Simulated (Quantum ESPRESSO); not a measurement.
# MgO, rock salt type, strained in the (001) plane: a series in biaxial strain in the plane, part 2 of 5

Wanted: a table for MgO, rock salt type, strained in the (001) plane against biaxial strain in the plane, and what can be fitted to it.

Quantum ESPRESSO 7.5; plane-wave DFT, PBE, GBRV ultrasoft pseudopotentials.

So far. Step 2 (Variable-cell relaxation of the reference):  The last row is no step: it is a fresh SCF in the final cell with a new plane-wave basis, +0 meV from the row before.

**3. Relaxing cell and ions, -4 %**

What the set-up leaves free in this member is relaxed.

Input file m0.relax.in:

```
&control
  prefix = 'm0.relax'
  outdir = './out'
  pseudo_dir = './pseudo'
  nstep = 40
  forc_conv_thr = 0.001
  calculation = 'vc-relax'
/
&system
  ibrav = 0
  nat = 4
  ntyp = 2
  ecutwfc = 50
  ecutrho = 250
  occupations = 'fixed'
/
&electrons
  conv_thr = 1e-10
  mixing_beta = 0.6
  electron_maxstep = 120
/
&ions
/
&cell
  cell_dofree = 'z'
  press_conv_thr = 0.3
/
ATOMIC_SPECIES
  Mg  24.3050  mg_pbe_v1.4.uspp.F.UPF
  O   15.9990  o_pbe_v1.2.uspp.F.UPF
CELL_PARAMETERS angstrom
  2.88712241568000 0.00000000000000 0.00000000000000
  0.00000000000000 2.88712241568000 0.00000000000000
  0.00000000000000 0.00000000000000 4.25313238300000
ATOMIC_POSITIONS crystal
  Mg  0.000000000000 0.000000000000 0.000000000000
  O   0.500000000000 0.500000000000 0.000000000000
  Mg  0.500000000000 0.500000000000 0.500000000000
  O   0.000000000000 0.000000000000 0.500000000000
K_POINTS automatic
  8 8 6 0 0 0
```

The run is started by

```bash
$ OMP_NUM_THREADS=1 mpirun -n 4 pw.x -nk 4 -in m0.relax.in > m0.relax.out
```

The log of the run:

```text
[banner, memory and clock lines left out]
Program PWSCF v.7.5 starts
[citation notice left out]

[...]
Message from routine setup:
[...]
bravais-lattice index     =            0
     lattice parameter (alat)  =       5.4559  a.u.
     unit-cell volume          =     239.2412 (a.u.)^3
     number of atoms/cell      =            4
     number of atomic types    =            2
     number of electrons       =        32.00
     number of Kohn-Sham states=           16
     kinetic-energy cutoff     =      50.0000  Ry
     charge density cutoff     =     250.0000  Ry
     scf convergence threshold =      1.0E-10
     mixing beta               =       0.6000
     number of iterations used =            8  plain     mixing
     energy convergence thresh.=      1.0E-04
     force convergence thresh. =      1.0E-03
     press convergence thresh. =      3.0E-01
     Exchange-correlation= SLA  PW   PBE  PBE
                           (   1   4   3   4   0   0   0)
     nstep                     =           40

[...]
PseudoPot. # 1 for Mg read from file:
     ./pseudo/mg_pbe_v1.4.uspp.F.UPF
     Pseudo is Ultrasoft, Zval = 10.0
     Generated by new atomic code, or converted to UPF format
     Using radial grid of  821 points,  7 beta functions with:
                l(1) =   0
                l(2) =   0
                l(3) =   0
                l(4) =   1
                l(5) =   1
                l(6) =   2
                l(7) =   2
     Q(r) pseudized with  8 coefficients,  rinner =    1.200   1.200   1.200
                                                       1.200   1.200

     PseudoPot. # 2 for O  read from file:
     ./pseudo/o_pbe_v1.2.uspp.F.UPF
     Pseudo is Ultrasoft + core correction, Zval =  6.0
     Generated by new atomic code, or converted to UPF format
     Using radial grid of  737 points,  5 beta functions with:
                l(1) =   0
                l(2) =   0
                l(3) =   1
                l(4) =   1
                l(5) =   2
     Q(r) pseudized with  8 coefficients,  rinner =    0.900   0.900   0.900
                                                       0.900   0.900

     atomic species   valence    mass     pseudopotential
     Mg               10.00    24.30500     Mg( 1.00)
     O                 6.00    15.99900     O ( 1.00)

     16 Sym. Ops., with inversion, found

[...]
number of k points=    60
[...]
Dense  grid:    15977 G-vectors     FFT dimensions: (  27,  27,  45)

     Smooth grid:    11397 G-vectors     FFT dimensions: (  25,  25,  40)

     Check: negative core charge=   -0.000004

     Initial potential from superposition of free atoms

     starting charge      31.3995, renormalised to      32.0000
     Starting wfcs are   18 randomized atomic wfcs

     per-process dynamical memory:    28.3 Mb

     Self-consistent Calculation

     iteration #  1     ecut=    50.00 Ry     beta= 0.60
     Davidson diagonalization with overlap
     ethr =  1.00E-02,  avg # of iterations =  2.0

     total energy              =    -315.43392804 Ry
     estimated scf accuracy    <       0.79599542 Ry

     iteration #  2     ecut=    50.00 Ry     beta= 0.60
[...]
total energy              =    -315.69034753 Ry
     estimated scf accuracy    <       0.30370117 Ry

     iteration #  3     ecut=    50.00 Ry     beta= 0.60
[...]
total energy              =    -315.73443736 Ry
     estimated scf accuracy    <       0.00614486 Ry

     iteration #  4     ecut=    50.00 Ry     beta= 0.60
[...]
total energy              =    -315.73528328 Ry
     estimated scf accuracy    <       0.00148016 Ry

     iteration #  5     ecut=    50.00 Ry     beta= 0.60
[...]
total energy              =    -315.73566481 Ry
     estimated scf accuracy    <       0.00016634 Ry

     iteration #  6     ecut=    50.00 Ry     beta= 0.60
[...]
total energy              =    -315.73569690 Ry
     estimated scf accuracy    <       0.00000161 Ry

     iteration #  7     ecut=    50.00 Ry     beta= 0.60
[...]
total energy              =    -315.73569489 Ry
     estimated scf accuracy    <       0.00000765 Ry

     iteration #  8     ecut=    50.00 Ry     beta= 0.60
[...]
total energy              =    -315.73569658 Ry
     estimated scf accuracy    <       0.00000005 Ry

     iteration #  9     ecut=    50.00 Ry     beta= 0.60
[...]
total energy              =    -315.73569657 Ry
     estimated scf accuracy    <       0.00000003 Ry

     iteration # 10     ecut=    50.00 Ry     beta= 0.60
[...]
total energy              =    -315.73569658 Ry
     estimated scf accuracy    <          1.9E-09 Ry

     iteration # 11     ecut=    50.00 Ry     beta= 0.60
[...]
End of self-consistent calculation

          k = 0.0000 0.0000 0.0000 (  1435 PWs)   bands (ev):

   -63.6520 -63.6384 -30.4930 -30.4175 -30.4175 -30.4061 -30.3869 -30.3869
    -9.0209  -7.4107   4.1009   7.1847   7.1847   8.4493   8.4493   8.5203

          k = 0.0000 0.0000 0.1131 (  1446 PWs)   bands (ev):

   -63.6511 -63.6393 -30.4877 -30.4155 -30.4155 -30.4124 -30.3889 -30.3889
    -8.9184  -7.5241   4.2912   7.2565   7.2565   7.9866   8.3485   8.3485

[...]
highest occupied level (ev):     8.5203

!    total energy              =    -315.73569658 Ry
     estimated scf accuracy    <          5.6E-11 Ry

     The total energy is the sum of the following terms:
     one-electron contribution =    -168.82920142 Ry
     hartree contribution      =      94.97817777 Ry
     xc contribution           =     -49.10221950 Ry
     ewald contribution        =    -192.78245342 Ry

     convergence has been achieved in  11 iterations

     Forces acting on atoms (cartesian axes, Ry/au):

     atom    1 type  1   force =     0.00000000    0.00000000    0.00000000
     atom    2 type  2   force =     0.00000000    0.00000000    0.00000000
     atom    3 type  1   force =     0.00000000    0.00000000    0.00000000
     atom    4 type  2   force =     0.00000000    0.00000000    0.00000000

     Total force =     0.000000     Total SCF correction =     0.000000

     Computing stress (Cartesian axis) and pressure

          total   stress  (Ry/bohr**3)                   (kbar)     P=      150.84
   0.00127158   0.00000000   0.00000000          187.06        0.00        0.00
   0.00000000   0.00127158   0.00000000            0.00      187.06        0.00
   0.00000000   0.00000000   0.00053311            0.00        0.00       78.42

     BFGS Geometry Optimization
     Energy error            =      1.7E-03 Ry
     Gradient error          =      0.0E+00 Ry/Bohr
     Cell gradient error     =      7.8E+01 kbar

     number of scf cycles    =   1
     number of bfgs steps    =   0

     enthalpy           new  =    -315.7356965778 Ry

     new trust radius        =       0.0412290918 bohr
     new conv_thr            =            1.0E-10 Ry

     new unit-cell volume =    242.42970 a.u.^3 (    35.92437 Ang^3 )
     density =      3.72596 g/cm^3

CELL_PARAMETERS (angstrom)
   2.887122416   0.000000000   0.000000000
   0.000000000   2.887122416   0.000000000
   0.000000000   0.000000000   4.309816936

ATOMIC_POSITIONS (crystal)
Mg               0.0000000000        0.0000000000        0.0000000000
O                0.5000000000        0.5000000000        0.0000000000
Mg               0.5000000000        0.5000000000        0.5000000000
O                0.0000000000        0.0000000000        0.5000000000

[...]
NEW-OLD atomic charge density approx. for the potential
     New effective cutoffs (rho, wfc):  249.58   49.99

     Check: negative core charge=   -0.000004

     per-process dynamical memory:    46.4 Mb

[...]
!    total energy              =    -315.73697025 Ry
[...]
Total force =     0.000000     Total SCF correction =     0.000000
[...]
number of bfgs steps    =   1
[...]
new trust radius        =       0.0429801688 bohr
[...]
!    total energy              =    -315.73748515 Ry
[...]
Total force =     0.000000     Total SCF correction =     0.000000
[...]
number of bfgs steps    =   2
[...]
new trust radius        =       0.0076840136 bohr
[...]
!    total energy              =    -315.73749888 Ry
[...]
Total force =     0.000000     Total SCF correction =     0.000000
[...]
number of bfgs steps    =   3
[...]
new trust radius        =       0.0008525869 bohr
[...]
!    total energy              =    -315.73749902 Ry
[...]
Total force =     0.000000     Total SCF correction =     0.000000
[...]
Self-consistent Calculation

     iteration #  1     ecut=    50.00 Ry     beta= 0.60
     Davidson diagonalization with overlap
     ethr =  1.00E-06,  avg # of iterations =  5.2

     total energy              =    -315.46417517 Ry
     estimated scf accuracy    <       0.76139348 Ry

[...]
iteration # 14     ecut=    50.00 Ry     beta= 0.60
[...]
End of self-consistent calculation

          k = 0.0000 0.0000 0.0000 (  1467 PWs)   bands (ev):

   -64.1106 -64.0998 -30.9528 -30.8777 -30.8675 -30.8675 -30.8429 -30.8429
    -9.2462  -7.7858   3.7896   6.9281   6.9281   8.0518   8.0518   8.1673

          k = 0.0000 0.0000 0.1098 (  1483 PWs)   bands (ev):

   -64.1099 -64.1005 -30.9481 -30.8831 -30.8659 -30.8659 -30.8446 -30.8446
    -9.1544  -7.8903   3.9826   6.9929   6.9929   7.6346   7.9637   7.9637

[...]
k = 0.2500 0.2500 0.1098 (  1472 PWs)   b
```

Wall time 16 s (4 MPI ranks of AMD EPYC 9R14 (Zen 4), shared host); peak memory 0.34 GiB.

Step by step:

```tsv
step	energy less that of the first step (eV)	largest force (eV/Å)	volume (Å³)
1	0.0000	0.0000	35.45
2	-0.0173	0.0000	35.92
3	-0.0243	0.0000	36.42
4	-0.0245	0.0000	36.51
5	-0.0245	0.0000	36.52
6	-0.0267	0.0000	36.52
```

```tsv
conventional cell, symmetrised	before	after	change
a (Å)	2.887	2.887	+0.0 %
b (Å)	2.887	2.887	+0.0 %
c (Å)	4.253	4.381	+3.0 %
volume (Å³/atom)	8.86	9.13	+3.0 %
```

 The last row is no step: it is a fresh SCF in the final cell with a new plane-wave basis, -2 meV from the row before.

Read from the output:

* free energy: -4295.8297 eV
* valence top, on the run's zero: 8.167 eV

**4. SCF with pw.x, -4 %**

The self-consistent run of this member.

Input file m0.scf.in:

```
&control
  prefix = 'm0.scf'
  outdir = './out'
  pseudo_dir = './pseudo'
  calculation = 'scf'
  tprnfor = .true.
/
&system
  ibrav = 0
  nat = 4
  ntyp = 2
  ecutwfc = 40
  ecutrho = 200
  occupations = 'fixed'
  nbnd = 20
/
&electrons
  conv_thr = 1e-09
  mixing_beta = 0.6
  electron_maxstep = 120
/
ATOMIC_SPECIES
  Mg  24.3050  mg_pbe_v1.4.uspp.F.UPF
  O   15.9990  o_pbe_v1.2.uspp.F.UPF
CELL_PARAMETERS angstrom
  2.88712241600000 0.00000000000000 0.00000000000000
  0.00000000000000 2.88712241600000 0.00000000000000
  0.00000000000000 0.00000000000000 4.38119882500000
ATOMIC_POSITIONS crystal
  Mg  0.000000000000 0.000000000000 0.000000000000
  O   0.500000000000 0.500000000000 0.000000000000
  Mg  0.500000000000 0.500000000000 0.500000000000
  O   0.000000000000 0.000000000000 0.500000000000
K_POINTS automatic
  8 8 6 0 0 0
```

The run is started by

```bash
$ OMP_NUM_THREADS=1 mpirun -n 4 pw.x -nk 4 -in m0.scf.in > m0.scf.out
```

The log of the run:

```text
[banner, memory and clock lines left out]
Program PWSCF v.7.5 starts
[citation notice left out]

[...]
Message from routine setup:
[...]
bravais-lattice index     =            0
     lattice parameter (alat)  =       5.4559  a.u.
     unit-cell volume          =     246.4450 (a.u.)^3
     number of atoms/cell      =            4
     number of atomic types    =            2
     number of electrons       =        32.00
     number of Kohn-Sham states=           20
     kinetic-energy cutoff     =      40.0000  Ry
     charge density cutoff     =     200.0000  Ry
     scf convergence threshold =      1.0E-09
     mixing beta               =       0.6000
     number of iterations used =            8  plain     mixing
     Exchange-correlation= SLA  PW   PBE  PBE
                           (   1   4   3   4   0   0   0)

[...]
PseudoPot. # 1 for Mg read from file:
     ./pseudo/mg_pbe_v1.4.uspp.F.UPF
     Pseudo is Ultrasoft, Zval = 10.0
     Generated by new atomic code, or converted to UPF format
     Using radial grid of  821 points,  7 beta functions with:
                l(1) =   0
                l(2) =   0
                l(3) =   0
                l(4) =   1
                l(5) =   1
                l(6) =   2
                l(7) =   2
     Q(r) pseudized with  8 coefficients,  rinner =    1.200   1.200   1.200
                                                       1.200   1.200

     PseudoPot. # 2 for O  read from file:
     ./pseudo/o_pbe_v1.2.uspp.F.UPF
     Pseudo is Ultrasoft + core correction, Zval =  6.0
     Generated by new atomic code, or converted to UPF format
     Using radial grid of  737 points,  5 beta functions with:
                l(1) =   0
                l(2) =   0
                l(3) =   1
                l(4) =   1
                l(5) =   2
     Q(r) pseudized with  8 coefficients,  rinner =    0.900   0.900   0.900
                                                       0.900   0.900

     atomic species   valence    mass     pseudopotential
     Mg               10.00    24.30500     Mg( 1.00)
     O                 6.00    15.99900     O ( 1.00)

     16 Sym. Ops., with inversion, found

[...]
number of k points=    60
[...]
Dense  grid:    11805 G-vectors     FFT dimensions: (  25,  25,  40)

     Smooth grid:     8421 G-vectors     FFT dimensions: (  24,  24,  36)

     Check: negative core charge=   -0.000003

     Initial potential from superposition of free atoms

     starting charge      31.3995, renormalised to      32.0000
     Starting wfcs are   18 randomized atomic wfcs +    2 random wfcs

     per-process dynamical memory:    21.6 Mb

     Self-consistent Calculation

     iteration #  1     ecut=    40.00 Ry     beta= 0.60
     Davidson diagonalization with overlap
     ethr =  1.00E-02,  avg # of iterations =  4.2

     total energy              =    -315.45747099 Ry
     estimated scf accuracy    <       0.76725105 Ry

     iteration #  2     ecut=    40.00 Ry     beta= 0.60
[...]
total energy              =    -315.67838260 Ry
     estimated scf accuracy    <       0.32702684 Ry

     iteration #  3     ecut=    40.00 Ry     beta= 0.60
[...]
total energy              =    -315.73626962 Ry
     estimated scf accuracy    <       0.00517916 Ry

     iteration #  4     ecut=    40.00 Ry     beta= 0.60
[...]
total energy              =    -315.73654914 Ry
     estimated scf accuracy    <       0.00029854 Ry

     iteration #  5     ecut=    40.00 Ry     beta= 0.60
[...]
total energy              =    -315.73660054 Ry
     estimated scf accuracy    <       0.00001411 Ry

     iteration #  6     ecut=    40.00 Ry     beta= 0.60
[...]
total energy              =    -315.73660398 Ry
     estimated scf accuracy    <       0.00000087 Ry

     iteration #  7     ecut=    40.00 Ry     beta= 0.60
[...]
total energy              =    -315.73660406 Ry
     estimated scf accuracy    <       0.00000018 Ry

     iteration #  8     ecut=    40.00 Ry     beta= 0.60
[...]
total energy              =    -315.73660409 Ry
     estimated scf accuracy    <          1.7E-09 Ry

     iteration #  9     ecut=    40.00 Ry     beta= 0.60
[...]
total energy              =    -315.73660409 Ry
     estimated scf accuracy    <          1.2E-09 Ry

     iteration # 10     ecut=    40.00 Ry     beta= 0.60
[...]
End of self-consistent calculation

          k = 0.0000 0.0000 0.0000 (  1065 PWs)   bands (ev):

   -64.1056 -64.0948 -30.9474 -30.8722 -30.8623 -30.8623 -30.8376 -30.8376
    -9.2465  -7.7862   3.7900   6.9288   6.9288   8.0527   8.0527   8.1677
    13.0517  17.7894  18.5174  20.8381

          k = 0.0000 0.0000 0.1098 (  1061 PWs)   bands (ev):

   -64.1048 -64.0955 -30.9427 -30.8776 -30.8606 -30.8606 -30.8392 -30.8392
    -9.1546  -7.8907   3.9829   6.9937   6.9937   7.6352   7.9647   7.9647
    13.6559  17.9977  18.3832  20.9324

[...]
highest occupied, lowest unoccupied level (ev):     8.1677   13.0517

!    total energy              =    -315.73660409 Ry
     estimated scf accuracy    <          3.9E-12 Ry

     The total energy is the sum of the following terms:
     one-electron contribution =    -172.15272403 Ry
     hartree contribution      =      96.15291264 Ry
     xc contribution           =     -49.04705870 Ry
     ewald contribution        =    -190.68973400 Ry

     convergence has been achieved in  10 iterations

     Forces acting on atoms (cartesian axes, Ry/au):

     atom    1 type  1   force =     0.00000000    0.00000000    0.00000000
     atom    2 type  2   force =     0.00000000    0.00000000    0.00000000
     atom    3 type  1   force =     0.00000000    0.00000000    0.00000000
     atom    4 type  2   force =     0.00000000    0.00000000    0.00000000

     Total force =     0.000000     Total SCF correction =     0.000000

[...]
```

Wall time 4.3 s (4 MPI ranks); peak memory 0.29 GiB.

Read from the output:

- free energy: -4295.8153 eV
- valence top, on the run's zero: 8.168 eV
- conduction bottom, on the run's zero: 13.05 eV
- gap by band count: 4.884 eV

(Part 2 of 5 ends here.)

[Logs are printed without paths, hosts, clocks, repeated set-up lines and the standing remarks that a program may print on its own settings, such as how far it seeks lower states.]

[Hosts, paths, dates, database ids (printed as entryN), source tags and the programs' standing remarks are cut or masked in the printed files.]

[Maps of the electrostatic potential energy from the unnamed code leave out the sawtooth potential of an applied field or a dipole correction, so their vacuum need not be flat; planar profiles and work functions include it.]
